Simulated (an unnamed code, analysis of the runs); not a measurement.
# linear Sb chain: one bond drawn out, part 3 of 4

How fast does the current decay across a gap in a linear Sb chain?

unnamed code; DFT LDA, plane waves, PAW; relaxation of a chain's period (the session's first sound run).

So far, transmission at the energy nearest the Fermi level, one spin: step 4 (transmission between the leads, stretch of the bond -0.2 Å) 2.94; step 5 (stretch of the bond 0.3 Å) 2.81.

## (6) Landauer integrals

This step: Landauer integrals over the computed T(E), interpolated linearly between its energies (analysis of the runs above).

Conductance and thermopower are moments of T(E) over the thermal window; sliding the window along E stands for a gate that leaves T(E) rigid.

This step gave:

| Item | Value |
| --- | --- |
| conductance at 300 K, interpolated from T(E) | 2.813 G₀ |
| thermopower at 300 K | -0.1522 μV/K |
| Lorenz number over L0 | 0.9979 |

T(E) held rigid; rough near sharp steps of T(E). Conductance at 300 K against shift of the leads' level:

shift of the leads' level (eV), conductance at 300 K (G₀) and a bar from the least value:
```
    -1.65       1.73 
    -1.55       1.94 ######
    -1.40       2.17 ############
    -1.30       2.29 ###############
    -1.20       2.36 ##################
    -1.10       2.40 ###################
    -0.95       2.43 ###################
    -0.85       2.45 ####################
    -0.75       2.48 #####################
    -0.65       2.52 ######################
    -0.50       2.61 ########################
    -0.40       2.68 ##########################
    -0.30       2.73 ############################
    -0.15       2.79 #############################
    -0.05       2.81 ##############################
     0.05       2.81 ##############################
     0.15       2.81 ##############################
     0.30       2.79 #############################
     0.40       2.77 #############################
     0.50       2.75 ############################
     0.65       2.73 ############################
     0.75       2.72 ###########################
     0.85       2.72 ###########################
     0.95       2.72 ###########################
     1.10       2.72 ###########################
     1.20       2.72 ###########################
     1.30       2.71 ###########################
     1.40       2.70 ###########################
     1.55       2.67 ##########################
     1.65       2.64 #########################
```

T(E) held rigid; rough near sharp steps of T(E). The thermopower at 300 K by shift of the leads' level:

shift of the leads' level (eV), thermopower at 300 K (μV/K) and a bar from the least value:
```
    -1.65      -11.1 
    -1.55       -7.0 ##########
    -1.40       -4.4 ################
    -1.30       -3.0 ####################
    -1.20       -1.7 #######################
    -1.10       -0.9 #########################
    -0.95       -0.5 ##########################
    -0.85       -0.7 ##########################
    -0.75       -1.1 #########################
    -0.65       -1.5 ########################
    -0.50       -1.8 #######################
    -0.40       -1.6 #######################
    -0.30       -1.3 ########################
    -0.15       -0.7 ##########################
    -0.05       -0.3 ###########################
     0.05        0.0 ###########################
     0.15        0.2 ############################
     0.30        0.5 #############################
     0.40        0.5 #############################
     0.50        0.5 #############################
     0.65        0.3 ############################
     0.75        0.1 ############################
     0.85        0.0 ###########################
     0.95        0.0 ###########################
     1.10        0.0 ###########################
     1.20        0.1 ############################
     1.30        0.2 ############################
     1.40        0.4 ############################
     1.55        0.8 #############################
     1.65        1.1 ##############################
```

The two levels move by half the bias each and T(E) is held rigid. Current from the zero-bias T(E) against bias:

```tsv
bias (V)	current from the zero-bias T(E) (μA)
0.000	0
0.100	21.8
0.200	43.6
0.300	65.3
0.400	86.9
0.500	108
0.600	130
0.700	151
0.800	172
0.900	193
1.000	214
1.100	235
1.200	256
1.300	276
1.400	296
1.500	316
1.600	337
1.700	357
1.800	377
1.900	397
2.000	417
```

By hand, Mott's formula: S = −(π²k²T/3e) d ln T/dE, and π²k²T/3e = 7.33 μV/K × eV at 300 K. The computed T is 2.81 at -0.075 eV and 2.82 at +0.065 eV, so d ln T/dE ≈ 0.0222 per eV and S ≈ -0.163 μV/K, against -0.152 from the integrals.

The thermopower is -0.152 μV/K. The Lorenz ratio is 1.00, where the Wiedemann-Franz law gives 1. Moving the level by up to 0.1 eV either way gives -0.50 to 0.13 μV/K.

## (7) Transmission between the leads, stretch of the bond 0.7 Å

This step: DFT LDA, plane waves, PAW; transmission of a junction in a chain (unnamed code).

The bond is now opened by 0.7 Å, the other bonds kept.

The cell differs from the one that the last finished run ended in (c 32.150 → 32.550 Å).

input.yaml reads:

```yaml
crystal:
  lattice:
    - [7.5, 0.0, 0.0]
    - [0.0, 7.5, 0.0]
    - [0.0, 0.0, 32.5502781646]
  atoms:
    - { symbol: Sb, position: [0.5, 0.5, 0.0] }
    - { symbol: Sb, position: [0.5, 0.5, 0.081541234] }
    - { symbol: Sb, position: [0.5, 0.5, 0.163082468] }
    - { symbol: Sb, position: [0.5, 0.5, 0.244623702] }
    - { symbol: Sb, position: [0.5, 0.5, 0.326164936] }
    - { symbol: Sb, position: [0.5, 0.5, 0.40770617] }
    - { symbol: Sb, position: [0.5, 0.5, 0.510752596] }
    - { symbol: Sb, position: [0.5, 0.5, 0.59229383] }
    - { symbol: Sb, position: [0.5, 0.5, 0.673835064] }
    - { symbol: Sb, position: [0.5, 0.5, 0.755376298] }
    - { symbol: Sb, position: [0.5, 0.5, 0.836917532] }
    - { symbol: Sb, position: [0.5, 0.5, 0.918458766] }
kpoints:
  mp_grid: { grid: [1, 1, 4] }
scf:
  occupations: { method: fermi_dirac, width: 0.05 }
hamiltonian:
  xc: lda
output:
  transmission:
    e_range: [-2, 2]
    de: 0.035
    kmesh: [1, 1]
    reduced_basis: true
    leads: [[11, 0]]
  dos: { projected: true, e_range: [-4, 3] }
  write_potential: true
  write_density: true
  volumetric_format: npy
```

Started as:

```console
dft run input.yaml --threads 4 --pin off --max-ram 8192MiB --backend cpu --events-out ev --progress --plain --runs-dir out
```

Numbers of over 12 decimals in the logs are rounded to 6 here.

The log of the run:

```text
[...]
Crystal: 12 atoms, lattice volume = 1830.953 Å³
Basis set: ecut = 420 eV, 35781 PW (Γ)
Bands: 108, of which v1, the nominal top of the filled ones, is band 90 counted from 1 (89 counted from 0)
Symmetry: 16 space group operations
[...]
k-points: 3 of 4
[...]
basis      : 497 plane waves across, 41 finite elements along
  points     : 1, standing for a mesh of 1 x 1
[...]
filled         : 2.4 meV under the level at which it is neutral
    channels       : 3.000000e0 a spin
[...]
junction   : crystal 0 to crystal 0, -0.63 to 29.27 Å
    transmission   : 2.024995e0 a spin
[...]
conductance    : 2.7850e14 S/m² at 300 K (2.7849e14 on every other energy)
[...]
resistance     : 1.1708e-3 Ω µm² beyond half of each lead's own
[key lines of the parts left out:]
SCF converged after 8 iterations
Free energy (F): -76011.581404 eV
Fermi energy:    -2.183787 eV
```

Elapsed: 48 s, on 4 threads of Intel Xeon Platinum 8375C at 2.90GHz (Ice Lake), shared host; peak memory 3 GiB; 2.9 min of CPU time.

The conductance is 2.02 G₀, with 3 channels a spin open in the lead. The conductance is 0.72 times that of the last run that gave one. The lead's Hamiltonian steps by 59.8 meV, which the program calls too much for a lead.

## (8) Transmission, stretch of the bond 1.2 Å

The bond is now opened by 1.2 Å, the other bonds kept.

The cell differs from the one that the last finished run ended in (c 32.550 → 33.050 Å).

input.yaml, the sections that differ from step 7:

```yaml
crystal:
  lattice:
    - [7.5, 0.0, 0.0]
    - [0.0, 7.5, 0.0]
    - [0.0, 0.0, 33.0502781646]
  atoms:
    - { symbol: Sb, position: [0.5, 0.5, 0.0] }
    - { symbol: Sb, position: [0.5, 0.5, 0.08030764] }
    - { symbol: Sb, position: [0.5, 0.5, 0.16061528] }
    - { symbol: Sb, position: [0.5, 0.5, 0.240922921] }
    - { symbol: Sb, position: [0.5, 0.5, 0.321230561] }
    - { symbol: Sb, position: [0.5, 0.5, 0.401538201] }
    - { symbol: Sb, position: [0.5, 0.5, 0.518154159] }
    - { symbol: Sb, position: [0.5, 0.5, 0.598461799] }
    - { symbol: Sb, position: [0.5, 0.5, 0.678769439] }
    - { symbol: Sb, position: [0.5, 0.5, 0.759077079] }
    - { symbol: Sb, position: [0.5, 0.5, 0.83938472] }
    - { symbol: Sb, position: [0.5, 0.5, 0.91969236] }
# kpoints, scf, hamiltonian, output: as in step 7
```

The log of the run:

```text
[...]
Crystal: 12 atoms, lattice volume = 1859.078 Å³
Basis set: ecut = 420 eV, 36359 PW (Γ)
Bands: 108, of which v1, the nominal top of the filled ones, is band 90 counted from 1 (89 counted from 0)
Symmetry: 16 space group operations
[...]
k-points: 3 of 4
[...]
basis      : 497 plane waves across, 42 finite elements along
  points     : 1, standing for a mesh of 1 x 1
[...]
filled         : 0.6 meV under the level at which it is neutral
    channels       : 3.000000e0 a spin
[...]
junction   : crystal 0 to crystal 0, -0.63 to 29.77 Å
    transmission   : 9.422064e-1 a spin
[...]
conductance    : 1.2951e14 S/m² at 300 K (1.2951e14 on every other energy)
[...]
resistance     : 5.3015e-3 Ω µm² beyond half of each lead's own
[key lines of the parts left out:]
SCF converged after 9 iterations
Free energy (F): -76011.266568 eV
Fermi energy:    -2.224621 eV
```

It took 44 s on 4 threads; peak memory 3.1 GiB.

The transmission, one spin by energy, zero at the Fermi level:

```tsv
energy (eV)	transmission, one spin
-2.000	0.292
-1.790	0.314
-1.615	0.359
-1.405	0.410
-1.195	0.477
-0.985	0.510
-0.810	0.523
-0.600	0.564
-0.390	0.664
-0.215	0.799
-0.005	0.942
0.100	0.963
0.205	0.949
0.415	0.882
0.590	0.842
0.800	0.836
1.010	0.859
1.185	0.877
1.395	0.865
1.605	0.816
1.815	0.756
```

The conductance is 0.940 G₀, with 3 channels a spin open in the lead. The conductance is 0.47 times that of the last run that gave one. The lead's Hamiltonian steps by 83.1 meV, which the program calls too much for a lead. The largest term of the program's error estimate is 7 %.

## (9) The open system, stretch of the bond 1.8 Å

The bond is now opened by 1.8 Å, the other bonds kept.

The cell differs from the one that the last finished run ended in (c 33.050 → 33.650 Å).

input.yaml reads:

```yaml
crystal:
  lattice:
    - [7.5, 0.0, 0.0]
    - [0.0, 7.5, 0.0]
    - [0.0, 0.0, 33.6502781646]
  atoms:
    - { symbol: Sb, position: [0.5, 0.5, 0.0] }
    - { symbol: Sb, position: [0.5, 0.5, 0.078875718] }
    - { symbol: Sb, position: [0.5, 0.5, 0.157751436] }
    - { symbol: Sb, position: [0.5, 0.5, 0.236627154] }
    - { symbol: Sb, position: [0.5, 0.5, 0.315502872] }
    - { symbol: Sb, position: [0.5, 0.5, 0.394378589] }
    - { symbol: Sb, position: [0.5, 0.5, 0.526745693] }
    - { symbol: Sb, position: [0.5, 0.5, 0.605621411] }
    - { symbol: Sb, position: [0.5, 0.5, 0.684497128] }
    - { symbol: Sb, position: [0.5, 0.5, 0.763372846] }
    - { symbol: Sb, position: [0.5, 0.5, 0.842248564] }
    - { symbol: Sb, position: [0.5, 0.5, 0.921124282] }
kpoints:
  mp_grid: { grid: [1, 1, 4] }
scf:
  occupations: { method: fermi_dirac, width: 0.05 }
hamiltonian:
  xc: lda
output:
  transmission:
    e_range: [-2, 2]
    de: 0.035
    kmesh: [1, 1]
    reduced_basis: true
    leads: [[11, 0]]
  dos: { projected: true, e_range: [-4, 3] }
  write_potential: true
  write_density: true
  volumetric_format: npy
  elf: true
```

The log of the run:

```text
[...]
Crystal: 12 atoms, lattice volume = 1892.828 Å³
Basis set: ecut = 420 eV, 37049 PW (Γ)
Bands: 108, of which v1, the nominal top of the filled ones, is band 90 counted from 1 (89 counted from 0)
Symmetry: 16 space group operations
[...]
k-points: 3 of 4
[...]
basis      : 497 plane waves across, 43 finite elements along
  points     : 1, standing for a mesh of 1 x 1
[...]
filled         : 18.9 meV over the level at which it is neutral
    channels       : 3.000000e0 a spin
[...]
junction   : crystal 0 to crystal 0, -0.63 to 30.37 Å
    transmission   : 2.913773e-1 a spin
[...]
conductance    : 4.0070e13 S/m² at 300 K (4.0072e13 on every other energy)
[...]
resistance     : 2.2537e-2 Ω µm² beyond half of each lead's own
[key lines of the parts left out:]
SCF converged after 9 iterations
Free energy (F): -76011.078075 eV
Fermi energy:    -2.250712 eV
```

The job ended after 45 s (4 threads; peak memory 3.1 GiB; 2.6 min of CPU time).

The conductance is 0.291 G₀, with 3 channels a spin open in the lead. The conductance is 0.31 times that of the last run that gave one. The lead's Hamiltonian steps by 98.8 meV, which the program calls too much for a lead. The largest term of the program's error estimate is 10 %.

## (10) Conductance and thermopower from T(E)

This step: Landauer integrals over the computed T(E), interpolated linearly between its energies (analysis of the runs above).

Numbers from this step:

```yaml
conductance_at_300_k_interpolated_from_t_e: 0.2908 G₀
thermopower_at_300_k: -3.543 μV/K
lorenz_number_over_l0: 0.9866
```

T(E) held rigid; rough near sharp steps of T(E). The conductance at 300 K by shift of the leads' level:

```tsv
shift of the leads' level (eV)	conductance at 300 K (G₀)
-1.6	0.100
-1.4	0.115
-1.2	0.134
-1.0	0.146
-0.8	0.156
-0.6	0.172
-0.4	0.201
-0.2	0.247
0.0	0.291
0.2	0.299
0.4	0.287
0.6	0.283
0.8	0.292
1.0	0.309
1.2	0.326
1.4	0.333
1.6	0.332
```

T(E) held rigid; rough near sharp steps of T(E). Table of thermopower at 300 K by shift of the leads' level:

shift of the leads' level (eV), thermopower at 300 K (μV/K) and a bar from the least value:
```
    -1.65      -5.00 #########
    -1.55      -4.84 #########
    -1.40      -5.55 #######
    -1.30      -5.49 #######
    -1.20      -4.53 ##########
    -1.10      -3.25 ##############
    -0.95      -2.33 #################
    -0.85      -2.54 #################
    -0.75      -3.13 ###############
    -0.65      -3.95 ############
    -0.50      -5.58 #######
    -0.40      -6.82 ###
    -0.30      -7.72 
    -0.15      -7.08 ##
    -0.05      -4.92 #########
     0.05      -2.15 ##################
     0.15       0.17 ##########################
     0.30       1.55 ##############################
     0.40       1.29 #############################
     0.50       0.56 ###########################
     0.65      -0.73 #######################
     0.75      -1.46 ####################
     0.85      -1.99 ###################
     0.95      -2.23 ##################
     1.10      -1.97 ###################
     1.20      -1.44 ####################
     1.30      -0.80 ######################
     1.40      -0.22 ########################
     1.55       0.23 ##########################
     1.65       0.23 ##########################
```

The two levels move by half the bias each and T(E) is held rigid. The current from the zero-bias T(E) by bias:

```tsv
bias (V)	current from the zero-bias T(E) (μA)
0.000	0
0.100	2.25
0.200	4.48
0.300	6.67
0.400	8.81
0.500	10.9
0.600	12.9
0.700	14.9
0.800	16.8
0.900	18.7
1.000	20.5
1.100	22.3
1.200	24.1
1.300	25.8
1.400	27.6
1.500	29.3
1.600	31.0
1.700	32.8
1.800	34.5
1.900	36.3
2.000	38.0
```

The thermopower is -3.54 μV/K. The Lorenz ratio is 0.99, where the Wiedemann-Franz law gives 1. Moving the level by up to 0.1 eV either way gives -6.1 to -0.88 μV/K.

## (11) The open system, stretch of the bond 2.5 Å

This step: DFT LDA, plane waves, PAW; transmission of a junction in a chain (unnamed code).

The bond is now opened by 2.5 Å, the other bonds kept.

The cell differs from the one that the last finished run ended in (c 33.650 → 34.350 Å).

input.yaml reads:

```yaml
crystal:
  lattice:
    - [7.5, 0.0, 0.0]
    - [0.0, 7.5, 0.0]
    - [0.0, 0.0, 34.3502781646]
  atoms:
    - { symbol: Sb, position: [0.5, 0.5, 0.0] }
    - { symbol: Sb, position: [0.5, 0.5, 0.077268365] }
    - { symbol: Sb, position: [0.5, 0.5, 0.154536731] }
    - { symbol: Sb, position: [0.5, 0.5, 0.231805096] }
    - { symbol: Sb, position: [0.5, 0.5, 0.309073462] }
    - { symbol: Sb, position: [0.5, 0.5, 0.386341827] }
    - { symbol: Sb, position: [0.5, 0.5, 0.536389807] }
    - { symbol: Sb, position: [0.5, 0.5, 0.613658173] }
    - { symbol: Sb, position: [0.5, 0.5, 0.690926538] }
    - { symbol: Sb, position: [0.5, 0.5, 0.768194904] }
    - { symbol: Sb, position: [0.5, 0.5, 0.845463269] }
    - { symbol: Sb, position: [0.5, 0.5, 0.922731635] }
kpoints:
  mp_grid: { grid: [1, 1, 4] }
scf:
  occupations: { method: fermi_dirac, width: 0.05 }
hamiltonian:
  xc: lda
output:
  transmission:
    e_range: [-2, 2]
    de: 0.035
    kmesh: [1, 1]
    reduced_basis: true
    leads: [[11, 0]]
  dos: { projected: true, e_range: [-4, 3] }
  write_potential: true
  write_density: true
  volumetric_format: npy
```

The log of the run:

```text
[...]
Crystal: 12 atoms, lattice volume = 1932.203 Å³
Basis set: ecut = 420 eV, 37731 PW (Γ)
Bands: 108, of which v1, the nominal top of the filled ones, is band 90 counted from 1 (89 counted from 0)
Symmetry: 16 space group operations
[...]
k-points: 3 of 4
[...]
basis      : 497 plane waves across, 43 finite elements along
  points     : 1, standing for a mesh of 1 x 1
[...]
filled         : 39.2 meV over the level at which it is neutral
    channels       : 3.000000e0 a spin
[...]
junction   : crystal 0 to crystal 0, -0.63 to 31.07 Å
    transmission   : 6.326476e-2 a spin
[...]
conductance    : 8.7111e12 S/m² at 300 K (8.7125e12 on every other energy)
[...]
resistance     : 1.1238e-1 Ω µm² beyond half of each lead's own
[key lines of the parts left out:]
SCF converged after 9 iterations
Free energy (F): -76010.998749 eV
Fermi energy:    -2.276030 eV
```

Wall time 43 s (4 threads); peak memory 3.2 GiB.

The transmission, one spin by energy, zero at the Fermi level:

```tsv
energy (eV)	transmission, one spin
-2.00	0.0137
-1.90	0.0146
-1.79	0.0158
-1.69	0.0173
-1.58	0.0188
-1.48	0.0204
-1.37	0.0223
-1.23	0.0251
-1.12	0.0270
-1.02	0.0287
-0.92	0.0303
-0.81	0.0321
-0.70	0.0342
-0.60	0.0367
-0.49	0.0398
-0.39	0.0438
-0.28	0.0487
-0.18	0.0545
-0.07	0.0602
-0.01	0.0633
0.07	0.0654
0.17	0.0669
0.28	0.0674
0.38	0.0680
0.48	0.0691
0.59	0.0709
0.69	0.0737
0.80	0.0771
0.91	0.0813
1.01	0.0859
1.11	0.0907
1.22	0.0954
1.36	0.101
1.47	0.105
1.57	0.109
1.68	0.114
1.78	0.119
1.89	0.125
1.99	0.131
```

The conductance is 0.0632 G₀, with 3 channels a spin open in the lead. The conductance is 0.22 times that of the last run that gave one. The lead's Hamiltonian steps by 106.1 meV, which the program calls too much for a lead. The largest term of the program's error estimate is 12 %.

## (12) The open system, stretch of the bond 3.3 Å

The bond is now opened by 3.3 Å, the other bonds kept.

The cell differs from the one that the last finished run ended in (c 34.350 → 35.150 Å).

input.yaml, the sections that differ from step 11:

```yaml
crystal:
  lattice:
    - [7.5, 0.0, 0.0]
    - [0.0, 7.5, 0.0]
    - [0.0, 0.0, 35.1502781646]
  atoms:
    - { symbol: Sb, position: [0.5, 0.5, 0.0] }
    - { symbol: Sb, position: [0.5, 0.5, 0.075509782] }
    - { symbol: Sb, position: [0.5, 0.5, 0.151019564] }
    - { symbol: Sb, position: [0.5, 0.5, 0.226529346] }
    - { symbol: Sb, position: [0.5, 0.5, 0.302039129] }
    - { symbol: Sb, position: [0.5, 0.5, 0.377548911] }
    - { symbol: Sb, position: [0.5, 0.5, 0.546941307] }
    - { symbol: Sb, position: [0.5, 0.5, 0.622451089] }
    - { symbol: Sb, position: [0.5, 0.5, 0.697960871] }
    - { symbol: Sb, position: [0.5, 0.5, 0.773470654] }
    - { symbol: Sb, position: [0.5, 0.5, 0.848980436] }
    - { symbol: Sb, position: [0.5, 0.5, 0.924490218] }
# kpoints, scf, hamiltonian, output: as in step 11
```

The log of the run:

```text
[...]
Crystal: 12 atoms, lattice volume = 1977.203 Å³
Basis set: ecut = 420 eV, 38669 PW (Γ)
Bands: 108, of which v1, the nominal top of the filled ones, is band 90 counted from 1 (89 counted from 0)
Symmetry: 16 space group operations
[...]
k-points: 3 of 4
[...]
basis      : 497 plane waves across, 44 finite elements along
  points     : 1, standing for a mesh of 1 x 1
[...]
filled         : 48.4 meV over the level at which it is neutral
    channels       : 3.000000e0 a spin
[...]
junction   : crystal 0 to crystal 0, -0.63 to 31.87 Å
    transmission   : 9.960131e-3 a spin
[...]
conductance    : 1.3741e12 S/m² at 300 K (1.3745e12 on every other energy)
[...]
resistance     : 7.2535e-1 Ω µm² beyond half of each lead's own
[key lines of the parts left out:]
SCF converged after 9 iterations
Free energy (F): -76010.974811 eV
Fermi energy:    -2.315202 eV
```

Run time: 43 s. Hardware: 4 threads; peak memory 3.2 GiB.

Transmission, one spin against energy, zero at the Fermi level:

```tsv
energy (eV)	transmission, one spin
-2.000	0.00164
-1.895	0.00178
-1.790	0.00197
-1.685	0.00217
-1.615	0.00232
-1.510	0.00255
-1.405	0.00282
-1.300	0.00313
-1.195	0.00345
-1.090	0.00377
-0.985	0.00408
-0.915	0.00430
-0.810	0.00465
-0.705	0.00506
-0.600	0.00553
-0.495	0.00608
-0.390	0.00674
-0.285	0.00754
-0.215	0.00815
-0.110	0.00910
-0.005	0.00996
0.100	0.0106
0.205	0.0111
0.310	0.0116
0.415	0.0121
0.485	0.0125
0.590	0.0132
0.695	0.0141
0.800	0.0152
0.905	0.0165
1.010	0.0179
1.115	0.0194
1.185	0.0205
1.290	0.0222
1.395	0.0240
1.500	0.0260
1.605	0.0283
1.710	0.0309
1.815	0.0338
1.885	0.0360
```

The conductance is 0.00998 G₀, with 3 channels a spin open in the lead. The conductance is 0.16 times that of the last run that gave one. The lead's Hamiltonian steps by 108.2 meV, which the program calls too much for a lead. The largest term of the program's error estimate is 15 %.

(Part 3 of 4 ends here.)

[Logs are printed without paths, hosts, clocks, repeated set-up lines and the standing remarks that a program may print on its own settings, such as how far it seeks lower states.]

[Hosts, paths, dates, database ids (printed as entryN), source tags and the programs' standing remarks are cut or masked in the printed files.]
